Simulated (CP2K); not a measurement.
# NEXAFS of methylammonium monohydrate from linear-response TDDFT, part 2 of 2

Where do the core excitations of methylammonium monohydrate lie (N K edge), and which settings decide that?

CP2K 2026.2; core excitations of methylammonium monohydrate by linear-response TDDFT with core-valence separation.

So far. Step 2 (Geometry): The optimisation converged. Bond lengths (Å): C1–N2 1.505, C–H 1.093, N–H 1.028 to 1.065, O–H 0.974. Step 4 (GW2X correction, N K edge): Against PBEh(45%) in aug-cc-pVDZ, the leading line moves by +6.04 eV, to 407.30 eV.

### 5. Another functional, N K edge

Level of this step: core excitations by linear-response TDDFT with core-valence separation, all-electron GAPW, PBEh(60%) (CP2K).

Changed: functional from PBEh(45%) to PBEh(60%).

run.inp

```
&GLOBAL
  PROJECT mol
  RUN_TYPE ENERGY
  PRINT_LEVEL LOW
  PREFERRED_DIAG_LIBRARY SCALAPACK
&END GLOBAL
&FORCE_EVAL
  &DFT
    BASIS_SET_FILE_NAME EMSL_BASIS_SETS
    POTENTIAL_FILE_NAME POTENTIAL
    AUTO_BASIS RI_XAS MEDIUM
    CHARGE 1
    &MGRID
      CUTOFF 300
      REL_CUTOFF 50
      NGRIDS 5
    &END MGRID
    &QS
      METHOD GAPW
    &END QS
    &POISSON
      PERIODIC NONE
      PSOLVER WAVELET
    &END POISSON
    &SCF
      SCF_GUESS ATOMIC
      EPS_SCF 1.0E-07
      MAX_SCF 60
    &END SCF
    &XC
      &XC_FUNCTIONAL
        &HYB_GGA_XC_PBEH
          _BETA 0.60
        &END HYB_GGA_XC_PBEH
      &END XC_FUNCTIONAL
      &HF
        FRACTION 0.6
        &MEMORY
          MAX_MEMORY 4800
        &END MEMORY
      &END HF
    &END XC
    &XAS_TDP
      &DONOR_STATES
        DEFINE_EXCITED BY_INDEX
        ATOM_LIST 2
        STATE_TYPES 1s
        N_SEARCH 3
        LOCALIZE
      &END DONOR_STATES
      TAMM_DANCOFF T
      N_EXCITED 24
      GRID N 150 200
      &KERNEL
        RI_REGION 3
        &XC_FUNCTIONAL
          &HYB_GGA_XC_PBEH
            _BETA 0.60
          &END HYB_GGA_XC_PBEH
        &END XC_FUNCTIONAL
        &EXACT_EXCHANGE
          FRACTION 0.6
        &END EXACT_EXCHANGE
      &END KERNEL
    &END XAS_TDP
    &LOCALIZE
    &END LOCALIZE
  &END DFT
  &SUBSYS
    &CELL
      ABC 13 13 13
      PERIODIC NONE
    &END CELL
    &TOPOLOGY
      &CENTER_COORDINATES
      &END CENTER_COORDINATES
    &END TOPOLOGY
    &COORD
      C     0.499129   -1.221468   -0.738409
      N    -0.240348    0.089559   -0.765751
      O    -0.317053    1.306012    1.651419
      H     1.528326   -1.033679   -0.420544
      H     0.003042   -1.885218   -0.024579
      H     0.486050   -1.665157   -1.738327
      H    -1.214252   -0.046086   -1.067301
      H    -0.260829    0.559284    0.189699
      H     0.186924    0.743809   -1.433510
      H    -0.993811    1.202570    2.343990
      H     0.322822    1.950372    2.003312
    &END COORD
    &KIND C
      BASIS_SET aug-cc-pVDZ
      POTENTIAL ALL
    &END KIND
    &KIND N
      BASIS_SET aug-cc-pVDZ
      POTENTIAL ALL
    &END KIND
    &KIND O
      BASIS_SET aug-cc-pVDZ
      POTENTIAL ALL
    &END KIND
    &KIND H
      BASIS_SET aug-cc-pVDZ
      POTENTIAL ALL
    &END KIND
  &END SUBSYS
&END FORCE_EVAL
```

Launch:

```bash
OMP_NUM_THREADS=2 cp2k.psmp -i run.inp -o run.out
```

Numbers of over 12 decimals in the logs are rounded to 6 here.

The log of the run:

```text
 [... SCF ...]
 Total energy:                                              -172.529144
 [...]
  # Start of calculations for donor state of type 1s for atom   2 of kind N
    The following localized MO(s) have been associated with the donor state(s)
    based on the overlap with the components of a minimal STO basis:
                                             Spin   MO index     overlap(sum)
                                                1          2          0.99675
    The next best overlap for spin 1 is 0.00000 for MO with index    1
    Mulliken population analysis retricted to the associated MO(s) yields:
                                                  Spin  MO index     charge
                                                     1         2      0.997
    Calculations done:
    First singlet XAS excitation energy (eV):                405.825953
  !===========================================================================!
  !     End of TDDFPT driven X-rays absorption spectroscopy calculations      !
  !===========================================================================!
 ENERGY| Total FORCE_EVAL ( QS ) energy [hartree]           -172.529144
```

Run time: 36 s. Hardware: 2 threads of Arm Neoverse V2, shared host; peak memory 1.4 GiB; 62 s of CPU time.

For N2 the rule picks another line of the list in the two runs, so no shift is given.

### 6. Another basis, N K edge

Changed: basis from aug-cc-pVDZ to 6-311G**.

run.inp

```
&GLOBAL
  PROJECT mol
  RUN_TYPE ENERGY
  PRINT_LEVEL LOW
  PREFERRED_DIAG_LIBRARY SCALAPACK
&END GLOBAL
&FORCE_EVAL
  &DFT
    BASIS_SET_FILE_NAME EMSL_BASIS_SETS
    POTENTIAL_FILE_NAME POTENTIAL
    AUTO_BASIS RI_XAS MEDIUM
    CHARGE 1
    &MGRID
      CUTOFF 300
      REL_CUTOFF 50
      NGRIDS 5
    &END MGRID
    &QS
      METHOD GAPW
    &END QS
    &POISSON
      PERIODIC NONE
      PSOLVER WAVELET
    &END POISSON
    &SCF
      SCF_GUESS ATOMIC
      EPS_SCF 1.0E-07
      MAX_SCF 60
    &END SCF
    &XC
      &XC_FUNCTIONAL
        &HYB_GGA_XC_PBEH
          _BETA 0.45
        &END HYB_GGA_XC_PBEH
      &END XC_FUNCTIONAL
      &HF
        FRACTION 0.45
        &MEMORY
          MAX_MEMORY 4800
        &END MEMORY
      &END HF
    &END XC
    &XAS_TDP
      &DONOR_STATES
        DEFINE_EXCITED BY_INDEX
        ATOM_LIST 2
        STATE_TYPES 1s
        N_SEARCH 3
        LOCALIZE
      &END DONOR_STATES
      TAMM_DANCOFF T
      N_EXCITED 24
      GRID N 150 200
      &KERNEL
        RI_REGION 3
        &XC_FUNCTIONAL
          &HYB_GGA_XC_PBEH
            _BETA 0.45
          &END HYB_GGA_XC_PBEH
        &END XC_FUNCTIONAL
        &EXACT_EXCHANGE
          FRACTION 0.45
        &END EXACT_EXCHANGE
      &END KERNEL
    &END XAS_TDP
    &LOCALIZE
    &END LOCALIZE
  &END DFT
  &SUBSYS
    &CELL
      ABC 13 13 13
      PERIODIC NONE
    &END CELL
    &TOPOLOGY
      &CENTER_COORDINATES
      &END CENTER_COORDINATES
    &END TOPOLOGY
    &COORD
      C     0.499129   -1.221468   -0.738409
      N    -0.240348    0.089559   -0.765751
      O    -0.317053    1.306012    1.651419
      H     1.528326   -1.033679   -0.420544
      H     0.003042   -1.885218   -0.024579
      H     0.486050   -1.665157   -1.738327
      H    -1.214252   -0.046086   -1.067301
      H    -0.260829    0.559284    0.189699
      H     0.186924    0.743809   -1.433510
      H    -0.993811    1.202570    2.343990
      H     0.322822    1.950372    2.003312
    &END COORD
    &KIND C
      BASIS_SET 6-311G**
      POTENTIAL ALL
    &END KIND
    &KIND N
      BASIS_SET 6-311G**
      POTENTIAL ALL
    &END KIND
    &KIND O
      BASIS_SET 6-311G**
      POTENTIAL ALL
    &END KIND
    &KIND H
      BASIS_SET 6-311G**
      POTENTIAL ALL
    &END KIND
  &END SUBSYS
&END FORCE_EVAL
```

The log of the run:

```text
 [... SCF ...]
 Total energy:                                              -172.540512
 [...]
  # Start of calculations for donor state of type 1s for atom   2 of kind N
    The following localized MO(s) have been associated with the donor state(s)
    based on the overlap with the components of a minimal STO basis:
                                             Spin   MO index     overlap(sum)
                                                1          2          0.99951
    The next best overlap for spin 1 is 0.00000 for MO with index    1
    Mulliken population analysis retricted to the associated MO(s) yields:
                                                  Spin  MO index     charge
                                                     1         2      1.000
    Calculations done:
    First singlet XAS excitation energy (eV):                400.275751
  !===========================================================================!
  !     End of TDDFPT driven X-rays absorption spectroscopy calculations      !
  !===========================================================================!
 ENERGY| Total FORCE_EVAL ( QS ) energy [hartree]           -172.540512
```

The job ended after 24 s (2 threads; peak memory 1.2 GiB; 39 s of CPU time).

Against PBEh(45%) in aug-cc-pVDZ, the leading line moves by -0.29 eV, to 400.97 eV; the strength of N2's goes from 0.0412 to 0.0456. The next line of N2 over the strength cut lies 0.91 eV higher, against 0.84.

| atom | energy (eV) | states | strength, one atom |
| --- | --- | --- | --- |
| N2 (bonded to C and 3 H, gives 1 H bond) | 400.28 | 1 | 0.0131 |
|  | 400.97 | 1 | 0.0456 |
|  | 401.88 | 1 | 0.0421 |
|  | 402.63 | 1 | 0.0264 |

### 7. The N K edge level by level

| level | exact exchange (%) | N2 (eV) |
| --- | --- | --- |
| PBEh(45%) | 45 | 401.26* |
| PBEh(60%) | 60 | 405.83 |
| PBEh(45%) + GW2X | 45 | 407.30* |

Leading lines; a star marks one with a weaker line over the strength cut below it.

### 8. Summary of results

```
N 1s ionisation energy, PBEh(45%) + GW2X  : N2 414.54 eV
N K edge, leading lines, PBEh(45%) + GW2X : N2 407.30 eV
```

**Reading.** Lines are vertical, at one geometry, with no vibrational structure. GW2X ionisation energies and lines can be off by 1 to 2 eV either way, and a good line position may hide errors that cancel. These values hold no scalar relativity, about 0.2 eV for N 1s. Rydberg lines, and the discretised continuum above threshold, depend on the basis and the box. This is one low-energy arrangement of the cluster, relaxed without a dispersion correction; others exist. The ion (charge +1) is isolated, with no counter-ion or solvent.

[Banner, clock and machine lines of the logs are left out without a mark of their own.]

[Logs are printed without paths, hosts, clocks, repeated set-up lines and the standing remarks that a program may print on its own settings, such as how far it seeks lower states.]

[Hosts, paths, dates, database ids (printed as entryN), source tags and the programs' standing remarks are cut or masked in the printed files.]
